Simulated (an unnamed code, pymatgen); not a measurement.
# What does Cu2Mo look like in a diffractometer?

Space group Fd-3m (no. 227, origin choice 1), a = 6.6846 Å.

| site | atom | x | y | z |
| --- | --- | --- | --- | --- |
| 8b | Mo | 1/4 | 3/4 | 1/4 |
| 16c | Cu | 3/8 | 1/8 | 3/8 |

The structure is made up (other elements in a known structure type) and was relaxed with DFT (PBEsol) in that symmetry; it need not be stable.

Give the powder pattern for Mo Kα (mean) X-rays, λ = 0.71073 Å, 2θ from 0° to 55° (lines of intensity 0.1 or more; no thermal factor).

```tsv
2θ (°)	d (Å)	I	hkl
17.296	2.3634	39.1	220
20.311	2.0155	100.0	311
21.224	1.9297	29.3	222
24.555	1.6712	1.1	400
30.192	1.3645	15.3	422
32.071	1.2865	32.3	511, 333
35.003	1.1817	25.9	440
39.294	1.0569	6.6	620
40.804	1.0194	10.5	533
41.297	1.0077	8.9	622
46.885	0.8933	7.2	642
48.202	0.8703	16.8	731, 553
50.338	0.8356	3.3	800
53.627	0.7878	3.4	822, 660
54.825	0.7719	7.9	751, 555
```

The strongest lines are 311 at 20.31°, 220 at 17.30° and 511+333 at 32.07°. These are simulated lines (pymatgen; kinematic powder X-ray diffraction, neutral independent atoms without anomalous dispersion, Lorentz-polarisation factor of an unpolarised beam without monochromator).

Intensity goes as |F|² × multiplicity × Lorentz-polarisation factor, with F = Σ f exp(−B s²) × Σ exp 2πi(hx + ky + lz) over the elements, s = sin θ/λ (f in electrons):

| hkl | s (Å⁻¹) | Mo: f·T × phase sum | Cu: f·T × phase sum | abs F | m | LP | I |
| --- | --- | --- | --- | --- | --- | --- | --- |
| 311 | 0.248 | 30.72 × (-4.00-4.00i) | 21.75 × (-5.66-5.66i) | 347.7 | 24 | 61.4 | 100.0 |
| 800 | 0.598 | 19.45 × (8.00) | 11.50 × (16.00) | 339.6 | 6 | 8.6 | 3.3 |
| 533 | 0.490 | 22.12 × (-4.00+4.00i) | 14.03 × (-5.66+5.66i) | 237.4 | 24 | 13.8 | 10.5 |

For 311, |F| is 59 % of what all atoms in phase would give; for 533 it is 59 %.

Give the powder pattern for neutrons of λ = 1.225 Å, 2θ from 5° to 110° (lines of intensity 0.1 or more; isotropic B of 0.86 Å² (Mo) and 0.91 Å² (Cu)).

| 2θ (°) | d (Å) | I | hkl |
| --- | --- | --- | --- |
| 18.263 | 3.8594 | 7.2 | 111 |
| 30.041 | 2.3634 | 20.3 | 220 |
| 35.384 | 2.0155 | 100.0 | 311 |
| 37.013 | 1.9297 | 46.5 | 222 |
| 43.002 | 1.6712 | 8.1 | 400 |
| 47.081 | 1.5336 | 3.1 | 331 |
| 53.344 | 1.3645 | 12.6 | 422 |
| 56.864 | 1.2865 | 50.2 | 511, 333 |
| 62.440 | 1.1817 | 49.0 | 440 |
| 65.651 | 1.1299 | 3.1 | 531 |
| 70.832 | 1.0569 | 7.1 | 620 |
| 73.861 | 1.0194 | 22.2 | 533 |
| 74.860 | 1.0077 | 32.8 | 622 |
| 78.813 | 0.9648 | 3.1 | 444 |
| 81.742 | 0.9360 | 1.9 | 711, 551 |
| 86.579 | 0.8933 | 9.7 | 642 |
| 89.467 | 0.8703 | 46.5 | 731, 553 |
| 94.282 | 0.8356 | 11.2 | 800 |
| 97.183 | 0.8167 | 0.7 | 733 |
| 102.063 | 0.7878 | 5.6 | 822, 660 |
| 105.032 | 0.7719 | 28.3 | 751, 555 |
| 106.031 | 0.7668 | 18.1 | 662 |

The strongest lines are 311 at 35.38°, 511+333 at 56.86° and 440 at 62.44°. These are simulated lines (pymatgen; kinematic powder neutron diffraction, constant wavelength, bound coherent scattering lengths of natural elements, Lorentz factor 1/(sin² θ cos θ), nuclear scattering alone).

Intensity goes as |F|² × multiplicity × Lorentz factor, with F = Σ b exp(−B s²) × Σ exp 2πi(hx + ky + lz) over the elements, s = sin θ/λ (b in fm):

| hkl | s (Å⁻¹) | Mo: b·T × phase sum | Cu: b·T × phase sum | abs F | m | L | I |
| --- | --- | --- | --- | --- | --- | --- | --- |
| 311 | 0.248 | 6.37 × (-4.00-4.00i) | 7.30 × (-5.66-5.66i) | 94.4 | 24 | 11.4 | 100.0 |
| 531 | 0.443 | 5.67 × (-4.00-4.00i) | 6.46 × (5.66+5.66i) | 19.6 | 48 | 4.0 | 3.1 |
| 620 | 0.473 | 5.54 × (8.00) | 6.30 × (0.00) | 44.3 | 24 | 3.7 | 7.1 |

For 311, |F| is 56 % of what all atoms in phase would give; for 531 it is 13 %.

Scattering powers: Mo Z = 42, b = 6.715 fm and Cu Z = 29, b = 7.718 fm.

Wall times of the underlying runs (Cu2Mo), all on 4 threads of Arm Neoverse V1, shared host:

| program | run | level | atoms | k-mesh | cutoff | wall time |
| --- | --- | --- | --- | --- | --- | --- |
| pymatgen | X-ray powder pattern | – | – | – | – | 1.6 s |
| pymatgen | neutron powder pattern | – | – | – | – | 1.9 s |
| unnamed code | cell relaxation | PBEsol, spin-polarised | 6 | 7×7×7 | 420 eV | 18 s |

[Logs are printed without paths, hosts, clocks, repeated set-up lines and the standing remarks that a program may print on its own settings, such as how far it seeks lower states.]

[A formula made up here can match a known compound.]
